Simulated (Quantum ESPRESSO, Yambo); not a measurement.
# A GW chain in Yambo: SnSeS (1T monolayer (Janus)), part 3 of 3

Wanted: ground state, empty states, screening and self-energy for SnSeS (1T monolayer (Janus)).

Quantum ESPRESSO 7.5 and Yambo 5.3.0; PBE and many-body steps on it, plane waves. Known limits of the many-body steps: not at the basis limit; exchange with frozen shells missing; no spin-orbit coupling.

So far. Step 3 (Bands along the symmetry lines): The gap is 0.956 eV, −0.059 eV from the run before at this level. Step 4 (Empty states on the mesh, 6×6×1 mesh, 266 bands): On this mesh the gap is 0.956 eV.

## Step 6: Screening and self-energy, 6×6×1 mesh, 266 bands, screening to 163.3 eV

Now the one-shot GW correction: screening in the RPA, then the self-energy of the levels asked for.

This step: G0W0 on PBE, plane waves, norm-conserving pseudopotentials.

gw3.in reads:

```
HF_and_locXC
gw0
dyson
ppa
em1d
rim_cut
rim_w
RandQpts= 3000000
RandGvec= 100 RL
CUTGeo= "slab z"
RandGvecW= 9 RL
EXXRLvcs= 78 Ry
VXCRLvcs= 312 Ry
Chimod= "HARTREE"
% BndsRnXp
 1 | 266 |
%
NGsBlkXp= 12 Ry
% LongDrXp
 1 | 1 | 0 |
%
% GbndRnge
 1 | 266 |
%
DysSolver= "n"
ExtendOut
PPAPntXp= 27.21138 eV
% QPkrange
 1 | 1 | 17 | 20 |
 4 | 4 | 17 | 20 |
%
```

Command:

```bash
> OMP_NUM_THREADS=1 mpirun -n 4 yambo -F gw3.in -J gw3 -C gw3 > gw3.log
```

The log of the run:

```text
 Yambo, version 5.3.0

 [02] CORE Variables Setup
 =========================

  [... cell, symmetries and grids as in the set-up ...]

  [02.05] Energies & Occupations
  ==============================

  [X] === General ===
  [X] Electronic Temperature                        :  0.000000  0.000000 [eV K]
  [X] Bosonic    Temperature                        :  0.000000  0.000000 [eV K]
  [X] Finite Temperature mode                       : no
  [X] El. density                                   :  0.19299E+24 [cm-3]
  [X] Fermi Level                                   : -0.832841 [eV]

  [X] === Gaps and Widths ===
  [X] Conduction Band Min                           :  0.955861 [eV]
  [X] Valence Band Max                              :  0.000000 [eV]
  [X] Filled Bands                                  :  18
  [X] Empty Bands                                   :   19  266
  [X] Direct Gap                                    :  1.353899 [eV]
  [X] Direct Gap localized at k                     :   4
  [X] Indirect Gap                                  :  0.955861 [eV]
  [X] Indirect Gap between kpts                     :   1   4
  [X] Last valence band width                       :  0.768594 [eV]
  [X] 1st conduction band width                     :  1.298304 [eV]

 [03] Transferred momenta grid and indexing
 ==========================================

 IBZ Q-points                                      :   7
 BZ  Q-points                                      :   36

 K/Q-points units:
 rlu = crystal or reduced units; cc = cartesian coordinates; iku = interal k-units

 Q [1]          [rlu]:  0.000000  0.000000  0.000000
 Q [2]          [rlu]:  0.47490E-17  0.16667       0.0000
 Q [3]          [rlu]:  0.94980E-17  0.33333       0.0000
 Q [4]          [rlu]: -0.14247E-16 -0.50000       0.0000
 Q [5]          [rlu]:  0.166667  0.166667  0.000000
 Q [6]          [rlu]:  0.166667  0.333333  0.000000
 Q [7]          [rlu]:  0.333333  0.333333  0.000000

 [04] Coloumb potential Random Integration (RIM)
 ===============================================

 Performing RIM of v_slab

  [04.01] RIM initialization
  ==========================

  * Diagonal components only detected *

  8 x (sBL volume)        :  0.043788 [a.u.]
  sBZ random points       :  3000000
  Points outside the sBZ  :  24001124
  RL volume               :  0.197045 [a.u.]
  Integrated volume       :  0.197035 [a.u.]

  [04.02] RIM integrals
  =====================

  Gamma point sphere radius             :  0.039648 [a.u.]
  Points outside the sphere             :  2398760
  [Int_sBZ(q=0) 1/q^2]*(Vol_sBZ)^(-1/3) =:  7.501584
                                 should be <:  7.795600

  Summary of Coulomb integrals for non-metallic bands |Q|[au] RIM/Bare

  Q [1] 0.100000E-4 0.962284 * Q [2] 0.168858 1.002943
  Q [5] 0.292470 1.025942 * Q [3] 0.337715 1.024230
  Q [6] 0.446755 1.017703 * Q [4] 0.506573 1.014875
  Q [7] 0.584940 1.011225
  Non-periodic chartesian directions : none
  Optical renormalization            :  28.34589 [au]
  Polarizability dimension           : length

 [05] Coloumb potential CutOffslab
 =================================

 Cut directionsZ
 Slab Cutoff:Z
 Symmetry test passed : yes

 [06] Dipoles
 ============

  [06.01] Setup: observables and procedures
  =========================================

  [WARNING] [x,Vnl] slows the Dipoles computation. To neglect it rename the ns.kb_pp file

 [07] Dynamic Dielectric Matrix (PPA)
 ====================================

 [WR./gw3//ndb.pp]---------------------------------------------------------------
  Brillouin Zone Q/K grids (IBZ/BZ)                :    7   36    7   36
  RL vectors                                       :  17509 [WF]
  Coulomb cutoff potential                         : slab z
  Electronic Temperature                           :  0.000000 [K]
  Bosonic    Temperature                           :  0.000000 [K]
  PPA    diel. fun.  energies                      : Perdew, Burke & Ernzerhof(X)+Perdew, Burke & Ernzerhof(C)
  wavefunctions                                    : Perdew, Burke & Ernzerhof(X)+Perdew, Burke & Ernzerhof(C)
  Global Gauge                                     : length
  X matrix size                                    :   847
  X band range                                     :    1  266
  X e/h energy range                               : -1.000000 -1.000000 [eV]
  X Time ordering                                  : R
  X Hxc Kernel                                     : HARTREE
  X Drude frequency                                :  0.000000  0.000000
  X poles                                          :  100.0000 [o/o]
  RL vectors in the sum                            :  17509
  [r,Vnl] included                                 : yes
  Field direction                                  :  0.707107E-5  0.707107E-5   0.00000
  BZ energy Double Grid                            : no
  BZ energy DbGd points                            : 0
  BZ Q point size factor                           : -1.000000
  X Optical Averaged directions                    : none

 [08] Local Exchange-Correlation + Non-Local Fock
 ================================================

 [VXC] Plane waves :  116949
 [EXS] Plane waves :  14509

 QP @ state[ 1 ] K range:  1  1
 QP @ state[ 1 ] b range:  17  20
 QP @ state[ 2 ] K range:   4   4
 QP @ state[ 2 ] b range:  17  20

 [xc] Functional : Perdew, Burke & Ernzerhof(X)+Perdew, Burke & Ernzerhof(C)
 [xc] LIBXC used to calculate xc functional
  PP Number of Atomic Species                      :  3
  NLCC RL compoments                               :  116949
  PP Number of Atomic Species                      :  3
  NLCC RL compoments                               :  116949

 [xc] E_xc :  -22.20046 [Ha]
      E_xc :  -44.40091 [Ry]

  Local XC kind (lXC) : Perdew, Burke & Ernzerhof(X)+Perdew, Burke & Ernzerhof(C)
  Non-Local XC kind (nlXC) : Hartree-Fock

  Corrections @ K [1] :  [eV]
 <17|nlXC|17> = -16.88432  0.10486E-17 <17|lXC|17> = -13.82535 -0.29503E-17
 <18|nlXC|18> = -16.88432  0.23737E-18 <18|lXC|18> = -13.82535  0.37763E-15
 <19|nlXC|19> = -9.578030 -0.35762E-17 <19|lXC|19> = -12.33337  0.000000
 <20|nlXC|20> = -7.320643  0.14243E-17 <20|lXC|20> = -10.80428  0.000000

  Corrections @ K [4] :  [eV]
 <17|nlXC|17> = -16.06916 -0.11247E-16 <17|lXC|17> = -12.81633  0.000000
 <18|nlXC|18> = -16.36784  0.23617E-17 <18|lXC|18> = -13.42518 -0.14161E-15
 <19|nlXC|19> = -9.279658  0.28487E-17 <19|lXC|19> = -12.02853  0.94408E-16
 <20|nlXC|20> = -6.854845 -0.16430E-17 <20|lXC|20> = -10.56561  0.12391E-15

 [09] Dyson equation: Newton solver
 ==================================

  [09.01] RIM-W interpolation
  ===========================

  [WARNING] RIM-W works only for 2D semiconductors with slab cutoff
  Found compatible q grid: 2D
  q_min[ 1 ]:  0.16667      0.97091E-11   0.0000     [rlu]
   0.166667  0.083333  0.000000 [iku]
  q_min[ 2 ]:  0.47490E-17  0.16667       0.0000     [rlu]
   0.50786E-11  0.16667       0.0000     [iku]
  G-vectors :   9
  G-vectors loaded:   63
  Number of interpolated frequencies:  2

  Evaluating coefficients q = 0
  Evaluating coefficients q = 0

  [09.02] RIM-W integrals
  =======================

  8 x (sBL volume)        :  0.043788 [a.u.]
  sBZ random points       :  3000000
  Points outside the sBZ  :  24001124
  RL volume               :  0.197045 [a.u.]
  Integrated volume       :  0.197035 [a.u.]

  [09.03] RIM integrals
  =====================

  Comparison between head Wc = W - v averages: < Wc > [au] RIM-W/RIM

   < -Wc [Q = 1] > 0.317793E-1 0.356559E-4 * < -Wc [Q = 2] > 0.005302 0.005131
   < -Wc [Q = 3] > 0.101709E-2 0.998644E-3 * < -Wc [Q = 4] > 0.352497E-3 0.348647E-3
   < -Wc [Q = 5] > 0.001470 0.001441 * < -Wc [Q = 6] > 0.499737E-3 0.494846E-3
   < -Wc [Q = 7] > 0.243363E-3 0.242119E-3

  Comparison between head Wc = W - v averages: < Wc > [au] RIM-W/RIM

   < -Wc [G = 1,G`=0] > 0.317793E-1 0.356559E-4 * < -Wc [G = 2,G`=0] >-0.001834 0.000000
   < -Wc [G = 3,G`=0] >-0.001834 0.000000 * < -Wc [G = 4,G`=0] >-0.956940E-5  0.00000
   < -Wc [G = 5,G`=0] >-0.955240E-5  0.00000 * < -Wc [G = 6,G`=0] > 0.143870E-3  0.00000
   < -Wc [G = 7,G`=0] > 0.143852E-3  0.00000 * < -Wc [G = 8,G`=0] >-0.255646E-4  0.00000
   < -Wc [G = 9,G`=0] >-0.255634E-4  0.00000

 [10] G0W0 (W PPA)
 =================

 [  GW  ] Bands range     :    1  266
 [GW/PPA] G damping       :  0.100000 [eV]

 QP @ state[ 1 ] K range:  1  1
 QP @ state[ 1 ] b range:  17  20
 QP @ state[ 2 ] K range:   4   4
 QP @ state[ 2 ] b range:  17  20

  Sc/G bands                                       :    1  266
  Sc/G damping                                     :  0.100000 ev
  Sc bands terminator                              : no
  Sx RL components                                 :  14509

  QP @ state[ 1 ] K range                          :  1  1
  QP @ state[ 1 ] b range                          :  17  20
  QP @ state[ 2 ] K range                          :   4   4
  QP @ state[ 2 ] b range                          :  17  20
  GF energies kind                                 : Perdew, Burke & Ernzerhof(X)+Perdew, Burke & Ernzerhof(C)
  GF WF`s kind                                     : Perdew, Burke & Ernzerhof(X)+Perdew, Burke & Ernzerhof(C)
  Xs energies kind                                 : Perdew, Burke & Ernzerhof(X)+Perdew, Burke & Ernzerhof(C)
  Xs WF`s kind                                     : Perdew, Burke & Ernzerhof(X)+Perdew, Burke & Ernzerhof(C)

 [14] Game Over & Game summary
```

This step gave:

* G0W0 gap on the points computed: 2.457 eV
* starting gap on the mesh: 0.9559 eV
* k of the valence top: 0, 0, 0
* k of the conduction bottom: 0, -0.5, 0
* least direct G0W0 gap on the computed points: 2.692 eV
* Z at the valence top: 0.7581
* Z at the conduction bottom: 0.7697

The gap on the mesh goes from 0.96 eV to 2.46 eV, a correction of +1.50 eV. The start differs from the 1.01 eV found before because the two sample other k points.

Limits: finite bands, cutoff and mesh; exchange with frozen shells missing; no spin-orbit coupling. v1 is the top filled band, c1 the lowest empty one. The levels before and after the correction (eV, zero at the valence-band top of each column):

|  | conduction bottom | valence top |
| --- | --- | --- |
| Kohn-Sham | 0.96 | 0.00 |
| G0W0 | 2.46 | 0.00 |

|  | level | energy (eV) |
| --- | --- | --- |
| Kohn-Sham | Γ v2-v1 | 0.000 |
| Kohn-Sham | Γ c1 | 1.636 |
| Kohn-Sham | Γ c2 | 3.276 |
| Kohn-Sham | (0 -0.5 0) v2 | -0.714 |
| Kohn-Sham | (0 -0.5 0) v1 | -0.398 |
| Kohn-Sham | (0 -0.5 0) c1 | 0.956 |
| Kohn-Sham | (0 -0.5 0) c2 | 4.260 |
| G0W0 | Γ v2-v1 | 0.000 |
| G0W0 | Γ c1 | 3.096 |
| G0W0 | Γ c2 | 4.695 |
| G0W0 | (0 -0.5 0) v2 | -0.585 |
| G0W0 | (0 -0.5 0) v1 | -0.235 |
| G0W0 | (0 -0.5 0) c1 | 2.457 |
| G0W0 | (0 -0.5 0) c2 | 5.735 |

## Step 7: Where the time went

Times are wall times on the hardware named with each run, good to a factor of about two.

| step | time | memory (GiB) |
| --- | --- | --- |
| ground state | 27 s | 0.61 |
| bands along the symmetry lines | 16 s | 0.47 |
| empty states on the mesh | 100 s | 1.6 |

## Step 8: Results

```json
{
 "PBE gap": "0.96 eV, indirect",
 "G0W0 gap on the mesh": "2.46 eV",
 "GW settings": "6×6×1 mesh, 266 bands, screening to 163.3 eV, Godby-Needs plasmon pole",
 "known limits": "not at the basis limit; exchange with frozen shells missing; no spin-orbit coupling"
}
```

G0W0 moves the gap on the mesh from 0.96 eV to 2.46 eV (+1.50 eV), with Z of 0.76 and 0.77 at the edges. Only 2 of the mesh's irreducible points were corrected, so a valley elsewhere could overtake. The dearest step here is «screening and self-energy». Bands and cutoff are finite, so the gap is not at the basis limit. The miss can reach some tenths of an eV and take either sign; the mesh is an error of its own. In the G0W0 run levels were corrected at 2 k points alone, so a gap called «on the mesh» is the least over those, and an edge elsewhere would be missed. The norm-conserving file of at least one element keeps a d shell over frozen s and p shells of the same row. Exchange with those shells is missing from the self-energy, an error of 0.3 to 0.9 eV in cases checked, whose sign depends on which edge lies on those atoms. The many-body steps are scalar-relativistic: spin-orbit coupling is not in them.

[Paths, hosts, dates, memory and timing lines, banners, echoed tables and standing remarks are left out of the program output.]

[Logs are printed without paths, hosts, clocks, repeated set-up lines and the standing remarks that a program may print on its own settings, such as how far it seeks lower states.]

[Runs of the session that timed out or met a known fault of the program may be left out.]

[Hosts, paths, dates, database ids (printed as entryN), source tags and the programs' standing remarks are cut or masked in the printed files.]
